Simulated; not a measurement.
# Bismuthene bilayer (AA') in a perpendicular field, part 2 of 3

Wanted: the out-of-plane response of the bismuthene bilayer (AA'). A positive field points along +c.

Plane-wave DFT, PBEsol-D3(BJ), built-in PAW (set soft_1); PAW set soft_1 (the session's first sound run).

So far. Step 2 (Relaxing the slab): The lattice constant a goes from 4.340 to 4.207 Å.

### Step 3. Atoms held, field 0

A sawtooth potential applies the field, turning back in the middle of the vacuum. With the dipole correction the typed value is the field outside the slab. The induced dipole is small, so the SCF threshold is tight.

The cell differs from the one that the last finished run ended in (c 43.980 → 25.168 Å).

Input file input.yaml:

```yaml
crystal:
  lattice:
    - [4.2070629961, 0.0, 0.0]
    - [-2.103531498, 3.6434234299, 0.0]
    - [0.0, 0.0, 25.1676934432]
  atoms:
    - { symbol: Bi, position: [0.6666666667, 0.3333333333, 0.3576013042] }
    - { symbol: Bi, position: [0.3333333333, 0.6666666667, 0.4268647408] }
    - { symbol: Bi, position: [0.3333333333, 0.6666666667, 0.5731352592] }
    - { symbol: Bi, position: [0.6666666667, 0.3333333333, 0.6423986958] }
kpoints:
  mp_grid: { grid: [12, 12, 1] }
  band_path:
    path: [[0, 0, 0], [0.5, 0, 0], [0.33333333, 0.33333333, 0], [0, 0, 0]]
    npoints: 16
hamiltonian:
  xc: pbesol
  dispersion: d3bj
  pseudopotentials: { kind: paw, paw: { folder: soft_1 }, xc_functional: pbe }
scf:
  occupations: { method: fermi_dirac, width: 0.05 }
  convergence: { dr2_threshold: 1.0e-10 }
efield:
  axis: 3
  dipole_correction: true
  ramp_position: 0.97
  ramp_width: 0.06
  amplitude: 0
output:
  dos: { projected: true, e_range: [-6, 5] }
  bader: true
  write_potential: true
  write_density: true
  volumetric_format: npy
  elf: true
```

The run is started by

```sh
> dft run input.yaml --threads 4 --pin off --max-ram 6144MiB --backend cpu --events-out ev --progress --plain --runs-dir out
```

Numbers of over 12 decimals in the logs are rounded to 6 here.

The program printed:

```text
[...]
Crystal: 4 atoms, lattice volume = 385.773 Å³
Basis set: ecut = 420 eV, 7423 PW (Γ)
Bands: 36, of which v1, the nominal top of the filled ones, is band 30 counted from 1 (29 counted from 0)
Symmetry: 6 space group operations
k-points: 19 of 144 (time reversal used)
[...]
SCF iter   1: F=—  HF=-48978.385940 eV  |F-HF|=—  |Δ(HF+E_count)|=         —  Δρ=9.71e-3  dr2=5.54e-1  ethr=9.13e-4  p=0.000 e·Å  D=8.71e-15 V/Å  ΔV_dip=-0.00 eV  dr2_dipole=3.86e-11  V_vac-E_F(+/−)=4.79/4.79 eV  ⟨swp⟩=1.0  Hψ=4182  notcnv=0
efield: sawtooth ramp at fractional position 0.9700 (set: `efield.ramp_position`, or a place that a band, a saddle search or an elastic batch's reference lends), width 0.0600; the density the first Hamiltonian is built on has a dipole p = 0.000 e·Å; the dipole correction subtracts the counter field D = 8.71e-15 V/Å, which shifts the + side's vacuum level by -0.00 eV against the − side's; the planar-averaged density in the ramp window peaks in size at 2.4e-6 e/Å³
[...]
SCF iter   2: F=—  HF=-48978.274536 eV  |F-HF|=—  |Δ(HF+E_count)|=   1.11e-1  Δρ=5.38e-3  dr2=1.56e-1  ethr=9.13e-4  p=0.000 e·Å  D=1.15e-6 V/Å  ΔV_dip=-0.00 eV  dr2_dipole=1.23e-10  V_vac-E_F(+/−)=4.30/4.30 eV  ⟨swp⟩=2.2  Hψ=851  notcnv=0
[...]
SCF iter  13: F=-48978.244721 eV  HF=-48978.244721 eV  |F-HF|=2.91e-11  |Δ(HF+E_count)|=  8.00e-11  Δρ=6.41e-8  dr2=3.83e-11  ethr=1.00e-12  p=0.000 e·Å  D=4.31e-8 V/Å  ΔV_dip=-0.00 eV  dr2_dipole=9.73e-13  V_vac-E_F(+/−)=3.87/3.87 eV  ⟨swp⟩=2.0  Hψ=1629  notcnv=0
SCF 1 converged in 13 iterations: F = -48978.244721 eV  dr2 = 3.83e-11
[...]
NSCF: frozen V_eff on 49 k-points
efield: sawtooth ramp at fractional position 0.9700 (kept from the solve that this one continues, or follows in the run), width 0.0600; the density the first Hamiltonian is built on has a dipole p = 0.000 e·Å; the dipole correction subtracts the counter field D = 4.31e-8 V/Å, which shifts the + side's vacuum level by -0.00 eV against the − side's; the planar-averaged density in the ramp window peaks in size at 2.3e-6 e/Å³
WARN: The output density's exchange-correlation potential varies sharply where the density is thin. Do not read a vacuum level from v_tot or v_xc, or from such a field of the output density. On a cell that repeats whose density bears no net charge and no dipole along the vacuum's axis use v_es (v_loc + v_h of the components); under efield.dipole_correction with no amplitude use v_es + v_field, which holds any externa [...]
SCF converged after 13 iterations
Free energy (F): -48978.244721 eV
[...]
Internal energy: -48978.242912 eV  (E = F + TS)
E sigma→0 (E₀):  -48978.243816 eV
Entropy (-TS):   -0.001809 eV (-0.452 meV/atom)
Fermi energy:    1.132701 eV
Dipole field:    D = 0.000001 V/Å  (p = 0.000002 e·Å, saw-weighted, corrected)
Work function:   Φ+ = 3.8713 eV   Φ− = 3.8714 eV
Levels:          The Fermi level and band energies are counted from a zero that moves with the ramp; work functions are not
[...]
--- Band table (eV; the first three rows and the last of 19) ---
  k-point 0: bands = [... 26 lower, 0.8930, 0.8930, 1.0425, 1.0425, 1.3440, 2.4021, 3.4178, 3.4178, ... 2 higher]
  k-point 1: bands = [... 26 lower, 0.0799, 0.7204, 0.7442, 0.8681, 2.1059, 2.8478, 3.0617, 3.5042, ... 2 higher]
  k-point 2: bands = [... 26 lower, -0.6657, 0.3357, 0.4804, 0.6284, 1.9183, 2.4978, 3.2758, 3.7635, ... 2 higher]
  k-point 18: bands = [... 26 lower, -1.9674, -1.5261, -1.2270, -0.8721, 1.5678, 2.3092, 3.2514, 3.3243, ... 2 higher]
--- Bader charges: 4 sites ---
  site symbol  charge [e]  shift [e]
     0     Bi     -0.0069     0.0000
     1     Bi      0.0069     0.0000
     2     Bi      0.0069     0.0000
     3     Bi     -0.0069     0.0000
  estimated error of the sums over rays = 1.5e-4 e
```

Wall time 18 s (4 threads of Arm Neoverse V2, shared host); peak memory 0.81 GiB.

The column dr2 measures how far the density is from self-consistency, as an energy; F and HF (Harris–Foulkes) agree once it is small.

Numbers from this step:

- energy at zero smearing: -48978.2438 eV
- dipole along the normal: 2.13e-6 e·Å
- gap along the path: 0.2255 eV
- smallest direct gap along the path: 0.3015 eV
- ionisation energy, upper face: 3.962 eV
- electron affinity, upper face: 3.736 eV
- gap, the smaller of path and mesh: 0.2255 eV

Running mean over a fixed 2.7 Å (it still follows the layers) of the planar mean; the ramp of the sawtooth is left out. Table of electron's electrostatic potential energy less the Fermi level by z:

z (Å), electron's electrostatic potential energy less the Fermi level (eV) and a bar from the least value:
```
      3.5       3.87 ##############################
      4.0       3.87 ##############################
      4.5       3.87 ##############################
      5.0       3.86 ##############################
      5.5       3.85 ##############################
      6.0       3.78 ##############################
      6.5       3.56 #############################
      7.0       2.76 ###########################
      7.5       0.82 ######################
      8.0      -1.57 ################
      8.5      -3.47 ###########
      9.0      -5.19 ######
      9.5      -7.02 #
     10.0      -7.50 
     10.5      -6.14 ####
     11.0      -4.30 ########
     11.5      -2.69 #############
     12.0      -0.72 ##################
     12.5       0.58 #####################
     13.0      -0.11 ####################
     13.5      -2.06 ##############
     14.0      -3.77 ##########
     14.5      -5.50 #####
     15.0      -7.21 #
     15.5      -7.40 
     16.0      -5.84 ####
     16.5      -4.01 #########
     17.0      -2.28 ##############
     17.5       0.01 ####################
     18.0       2.22 ##########################
     18.5       3.40 #############################
     19.0       3.74 ##############################
     19.5       3.83 ##############################
     20.0       3.86 ##############################
     20.5       3.87 ##############################
     21.0       3.87 ##############################
     21.5       3.87 ##############################
     22.0       3.87 ##############################
```

The density of states has structure finer than the step of the table below, so its rows give means over 0.2 eV, whole bins alone (the curve runs from -6 to 2.13 eV). Peaks (eV: height): -3.79: 6.22, -3.46: 6.94, -2.50: 6.95, -1.81: 7.29, -1.70: 9.23, 1.53: 6.88, 1.80: 7.68.

Density of states against energy, zero at the Fermi level of the run, which the smearing sets inside the gap; means over each step:

```tsv
energy (eV)	density of states (states/eV a cell)
-4.2	0
-4.0	1.02
-3.8	3.28
-3.6	2.95
-3.4	4.07
-3.2	3.09
-3.0	2.67
-2.8	2.41
-2.6	4.69
-2.4	4.15
-2.2	3.97
-2.0	4.23
-1.8	5.99
-1.6	4.21
-1.4	2.88
-1.2	2.37
-1.0	1.99
-0.8	1.82
-0.6	2.02
-0.4	1.61
-0.2	0.446
0.0	0.00270
0.2	0.372
0.4	1.19
0.6	2.17
0.8	3.31
1.0	2.24
1.2	1.66
1.4	4.22
1.6	4.93
1.8	4.64
2.0	3.34
```

Projected DOS per atom over height of the atomic layer and energy from the Fermi level. Layers: Bi Bi Bi Bi from below.

Ten even steps from '0' (0.00 states/eV) to '9' (1.38 states/eV), each cell a mean:
```
7667
7777
2332
6556
2222
0000
1111
3333
4334
5445
9889
7777
8888
4554
5665
5665
2332
0000
0000
0000
0000
0000
```
Columns: height of the atomic layer (Å) from 9 to 16.2 (not evenly spaced); rows upwards: energy from the Fermi level (eV) from -5.96 to 2.05.

Electronic bands along the path, in eV, zero at the Fermi level of the run, which the smearing sets inside the gap:

```tsv
point	band 27	band 28	band 29	band 30	band 31	band 32	band 33	band 34
Γ	-0.24	-0.24	-0.09	-0.09	0.21	1.27	2.29	2.29
halfway	-1.90	-1.21	-1.07	-0.78	0.27	1.09	2.32	2.75
M	-2.67	-1.86	-1.84	-1.70	0.69	1.15	1.47	2.63
halfway	-2.85	-2.50	-2.35	-1.81	0.92	1.80	1.80	1.99
K	-3.10	-2.66	-2.36	-2.00	0.44	1.18	2.12	2.19
halfway	-2.33	-2.09	-1.72	-0.67	1.03	1.84	1.87	2.42
Γ	-0.24	-0.24	-0.09	-0.09	0.21	1.27	2.29	2.29
```

Electrostatic potential energy in the ca plane at fractional y = 0.333, with atoms of Bi within 0.2 Å of it. With pseudopotentials it is smooth inside the atoms' cores, unlike the true potential.

Ten even steps from '0' (-49 eV) to '9' (5 eV), each cell a mean:
```
99999999987778999999999999998877899999999999
99999999852136899999999999997422479999999999
99999999620003799999999999985100058999999999
99999998610002799999999999984000048999999999
99999999720004899999999999985100158999999999
99999999863247899999999999997532589999999999
99999999988788999999999999999877899999999999
99999999999999988999999998889999999999999999
99999999999999888899999988889999999999999999
99999999999999888899999988889999999999999999
99999999999999988999999998899999999999999999
```
Columns run along c (16.0 Å, from fractional 0.21 to 0.84 of the cell; values clipped at the 3rd and 97th percentile), rows up along a (4.2 Å). Atoms in or near the plane, at fractional coordinates: Bi at (0.36, 0.67), Bi at (0.64, 0.67).

Valence density in the ca plane at fractional y = 0.333, with atoms of Bi within 0.2 Å of it. It is the smooth field of the valence electrons, not physical close to the nuclei.

Ten steps, logarithmic in the rise over the least value, from '0' (0.0 e/Å³) to '9' (8.0 e/Å³), each cell a mean:
```
00000001233433222110000011223344321000000000
00000001356764321100000011123577632100000000
00000012478986321000000001125799853100000000
00000012579996321000000001135899863100000000
00000012478986321000000001125789753100000000
00000001346654321100000011223566532100000000
00000001123333222110000112222333321000000000
00000000011222222211000122222222110000000000
00000000001112233221001123332211000000000000
00000000001112233221001123322211100000000000
00000000112222222211000122222222110000000000
```
Columns run along c (16.0 Å, from fractional 0.21 to 0.84 of the cell), rows up along a (4.2 Å). Atoms in or near the plane, at fractional coordinates: Bi at (0.36, 0.67), Bi at (0.64, 0.67).

ELF in the ca plane at fractional y = 0.333, with atoms of Bi within 0.2 Å of it. It is the smooth field of the valence electrons, not physical close to the nuclei.

Ten even steps from '0' (0.00) to '9' (0.68), each cell a mean:
```
00002367876656665432001345566666788642100000
00013689875555553210000123455555689974210000
00125899752235543100000012445422478986310000
00135899741224442100000012345322368996310000
00125799752235543100000012455422479986310000
00013689876555654321000123565555789974200000
00001357776666665542001345566666777642000000
00000012344556656664113566656555443210000000
00000000012345556775214776655432110000000000
00000000112345556775214676655432110000000000
00000123455556666664113566666655554210000000
```
Columns run along c (16.0 Å, from fractional 0.21 to 0.84 of the cell), rows up along a (4.2 Å). Atoms in or near the plane, at fractional coordinates: Bi at (0.36, 0.67), Bi at (0.64, 0.67).

The gap is 0.23 eV, with the valence edge 3.96 eV and the conduction edge 3.74 eV under the upper vacuum level. Spin-orbit coupling, left out in this run, matters for the bands of elements this heavy.

### Step 4. Single point, field 0.1 V/Å

input.yaml, as its differences from that of step 3:

```diff
@@ -25,8 +25,6 @@
   dipole_correction: true
-  ramp_position: 0.97
-  ramp_width: 0.06
-  amplitude: 0
+  ramp_position: 0.9404
+  ramp_width: 0.1192
+  amplitude: 0.1
 output:
-  dos: { projected: true, e_range: [-6, 5] }
-  bader: true
   write_potential: true
@@ -34,2 +32 @@
   volumetric_format: npy
-  elf: true
```

The program printed:

```text
[...]
Crystal: 4 atoms, lattice volume = 385.773 Å³
Basis set: ecut = 420 eV, 7423 PW (Γ)
Bands: 36, of which v1, the nominal top of the filled ones, is band 30 counted from 1 (29 counted from 0)
Symmetry: 6 space group operations
k-points: 19 of 144 (time reversal used)
[...]
k-point 0: bands = [... 26 lower, 0.8892, 0.8892, 1.0444, 1.0444, 1.3433, 2.4015, 3.4151, 3.4151, ... 2 higher]
  k-point 1: bands = [... 26 lower, 0.0871, 0.7165, 0.7432, 0.8700, 2.1041, 2.8470, 3.0598, 3.5040, ... 2 higher]
  k-point 2: bands = [... 26 lower, -0.6644, 0.3318, 0.4824, 0.6277, 1.9162, 2.4974, 3.2729, 3.7612, ... 2 higher]
  k-point 18: bands = [... 26 lower, -1.9687, -1.5291, -1.2258, -0.8726, 1.5660, 2.3091, 3.2500, 3.3224, ... 2 higher]
[key lines of the parts left out:]
SCF converged after 13 iterations
Free energy (F): -48978.248892 eV
Fermi energy:    1.132577 eV
Dipole field:    D = 0.039136 V/Å  (p = 0.083434 e·Å, saw-weighted, corrected)
```

It took 13 s on 4 threads; peak memory 0.72 GiB.

The dipole is 0.0834 e·Å, and the gap 0.222 eV.

### Step 5. Single point, field -0.1 V/Å

input.yaml, as its differences from that of step 4:

```diff
@@ -27,3 +27,3 @@
   ramp_width: 0.1192
-  amplitude: 0.1
+  amplitude: -0.1
 output:
```

The program printed:

```text
[...]
Crystal: 4 atoms, lattice volume = 385.773 Å³
Basis set: ecut = 420 eV, 7423 PW (Γ)
Bands: 36, of which v1, the nominal top of the filled ones, is band 30 counted from 1 (29 counted from 0)
Symmetry: 6 space group operations
k-points: 19 of 144 (time reversal used)
[...]
k-point 0: bands = [... 26 lower, 0.8892, 0.8892, 1.0444, 1.0444, 1.3433, 2.4015, 3.4151, 3.4151, ... 2 higher]
  k-point 1: bands = [... 26 lower, 0.0871, 0.7165, 0.7432, 0.8700, 2.1041, 2.8470, 3.0598, 3.5040, ... 2 higher]
  k-point 2: bands = [... 26 lower, -0.6644, 0.3318, 0.4824, 0.6277, 1.9162, 2.4974, 3.2729, 3.7612, ... 2 higher]
  k-point 18: bands = [... 26 lower, -1.9687, -1.5291, -1.2258, -0.8726, 1.5660, 2.3091, 3.2500, 3.3224, ... 2 higher]
[key lines of the parts left out:]
SCF converged after 13 iterations
Free energy (F): -48978.248892 eV
Fermi energy:    1.132577 eV
Dipole field:    D = -0.039136 V/Å  (p = -0.083434 e·Å, saw-weighted, corrected)
```

It took 13 s on 4 threads; peak memory 0.73 GiB; 50 s of CPU time.

The dipole is -0.0834 e·Å, and the gap 0.222 eV.

### Step 6. Single point, field 0.5 V/Å

input.yaml, as its differences from that of step 5:

```diff
@@ -27,3 +27,3 @@
   ramp_width: 0.1192
-  amplitude: -0.1
+  amplitude: 0.5
 output:
```

The program printed:

```text
[...]
Crystal: 4 atoms, lattice volume = 385.773 Å³
Basis set: ecut = 420 eV, 7423 PW (Γ)
Bands: 36, of which v1, the nominal top of the filled ones, is band 30 counted from 1 (29 counted from 0)
Symmetry: 6 space group operations
k-points: 19 of 144 (time reversal used)
[...]
k-point 0: bands = [... 26 lower, 0.8169, 0.8169, 1.0678, 1.0678, 1.3263, 2.3840, 3.0496, 3.3565, ... 2 higher]
  k-point 1: bands = [... 26 lower, 0.1547, 0.6439, 0.7172, 0.8938, 2.0564, 2.8135, 2.9978, 3.1793, ... 2 higher]
  k-point 2: bands = [... 26 lower, -0.6481, 0.2585, 0.5069, 0.6086, 1.8656, 2.4826, 3.1443, 3.4704, ... 2 higher]
  k-point 18: bands = [... 26 lower, -2.0008, -1.5934, -1.2082, -0.8881, 1.5243, 2.3032, 3.2151, 3.2773, ... 2 higher]
[key lines of the parts left out:]
SCF converged after 13 iterations
Free energy (F): -48978.349240 eV
Fermi energy:    1.120956 eV
Dipole field:    D = 0.196599 V/Å  (p = 0.419133 e·Å, saw-weighted, corrected)
```

Elapsed: 14 s, on 4 threads; peak memory 0.73 GiB.

The dipole is 0.419 e·Å, and the gap 0.158 eV.

### Step 7. Single point, field -0.3 V/Å

input.yaml, as its differences from that of step 6:

```diff
@@ -27,4 +27,6 @@
   ramp_width: 0.1192
-  amplitude: 0.5
+  amplitude: -0.3
 output:
+  dos: { projected: true, e_range: [-6, 5] }
+  bader: true
   write_potential: true
@@ -32 +34,2 @@
   volumetric_format: npy
+  elf: true
```

The program printed:

```text
[...]
Crystal: 4 atoms, lattice volume = 385.773 Å³
Basis set: ecut = 420 eV, 7423 PW (Γ)
Bands: 36, of which v1, the nominal top of the filled ones, is band 30 counted from 1 (29 counted from 0)
Symmetry: 6 space group operations
k-points: 19 of 144 (time reversal used)
[...]
k-point 2: bands = [... 26 lower, -0.6564, 0.3040, 0.4945, 0.6217, 1.8995, 2.4939, 3.2469, 3.7434, ... 2 higher]
  k-point 18: bands = [... 26 lower, -1.9793, -1.5519, -1.2180, -0.8774, 1.5521, 2.3077, 3.2386, 3.3075, ... 2 higher]
--- Bader charges: 4 sites ---
  site symbol  charge [e]  shift [e]
     0     Bi      0.0255     0.0000
     1     Bi     -0.0091     0.0000
     2     Bi      0.0228     0.0000
     3     Bi     -0.0391     0.0000
  estimated error of the sums over rays = 1.5e-4 e
[key lines of the parts left out:]
SCF converged after 13 iterations
Free energy (F): -48978.282291 eV
Fermi energy:    1.130341 eV
Dipole field:    D = -0.117576 V/Å  (p = -0.250663 e·Å, saw-weighted, corrected)
```

Elapsed: 19 s, on 4 threads; peak memory 0.78 GiB.

The dipole is -0.251 e·Å, and the gap 0.197 eV.

### Step 8. Response, atoms held

This step: plane-wave DFT, PBEsol-D3(BJ), built-in PAW (set soft_1); response to a field along the normal, atoms held; PAW set soft_1.

The dipoles give the slope, and the difference of two potentials shows where the field is screened.

Numbers from this step:

```
equivalent conductor thickness p/(ε₀AE) : 9.850 Å
distance between the outer atoms        : 7.168 Å
```

Dipole of the cell against applied field:

```tsv
applied field (V/Å)	dipole of the cell (e·Å)
-0.300	-0.251
-0.100	-0.0834
0.000	2.1e-6
0.100	0.0834
0.500	0.419
```

Local field over the applied field, running mean. From the potentials at -0.1 and 0.1 V/Å; running mean over 2.5 Å. Table of local field over applied field by z:

z (Å), local field over applied field and a bar from the least value:
```
        5      0.983 ##############################
        6      0.913 ############################
        7      0.678 #####################
        8      0.333 ##########
        9      0.060 ##
       10     -0.019 
       11      0.040 ##
       12      0.159 #####
       13      0.170 ######
       14      0.061 ##
       15     -0.018 
       16      0.033 ##
       17      0.277 #########
       18      0.623 ###################
       19      0.888 ###########################
       20      0.978 #############################
       21      0.996 ##############################
```

Electrons, planar mean, per unit field. The induced electron density by z:

```tsv
z (Å)	induced electron density (e/Å³ per V/Å)
4.5	3.3e-5
5.0	8.2e-5
5.5	1.9e-4
6.0	4.5e-4
6.5	9.9e-4
7.0	0.00195
7.5	0.00298
8.0	0.00269
8.5	0.00111
9.0	7.6e-4
9.5	2.3e-4
10.0	1.4e-4
10.5	-4.0e-4
11.0	-6.0e-4
11.5	-0.00111
12.0	-0.00134
12.5	-2.2e-4
13.0	0.00104
13.5	0.00139
14.0	6.3e-4
14.5	5.3e-4
15.0	7.8e-6
15.5	-2.5e-4
16.0	-5.3e-4
16.5	-1.0e-3
17.0	-0.00209
17.5	-0.00313
18.0	-0.00234
18.5	-0.00126
19.0	-5.9e-4
19.5	-2.6e-4
20.0	-1.1e-4
20.5	-4.5e-5
21.0	-1.8e-5
```

The smaller of the gaps on the path and on the k-mesh, counted as 0 under 0.03 eV. Table of gap by applied field:

```tsv
applied field (V/Å)	gap (eV)
-0.300	0.197
-0.100	0.222
0.000	0.226
0.100	0.222
0.500	0.158
```

By hand: between -0.1 and 0.1 V/Å the dipole changes by 0.1669 e·Å, a slope of 0.8343 e·Å²/V. A perfect conductor of thickness t has p = ε₀AEt, so t = 180.95 × 0.8343 / 15.328 = 9.85 Å (e/ε₀ = 180.95 V·Å, A in Å²).

The induced dipole is that of a conductor 9.85 Å thick.

[end of part 2 of 3]

[Logs are printed without paths, hosts, clocks, repeated set-up lines and the standing remarks that a program may print on its own settings, such as how far it seeks lower states.]

[Hosts, paths, dates, database ids (printed as entryN), source tags and the programs' standing remarks are cut or masked in the printed files.]

[Maps of the electrostatic potential energy from the program leave out the sawtooth potential of an applied field or a dipole correction, so their vacuum need not be flat; planar profiles and work functions include it.]

[The density of states shown here was stored with 400 of the rows of the run's finer table, so its peaks can read low, often by over a quarter, or be missed, and its means over a window can be off by a tenth or more.]
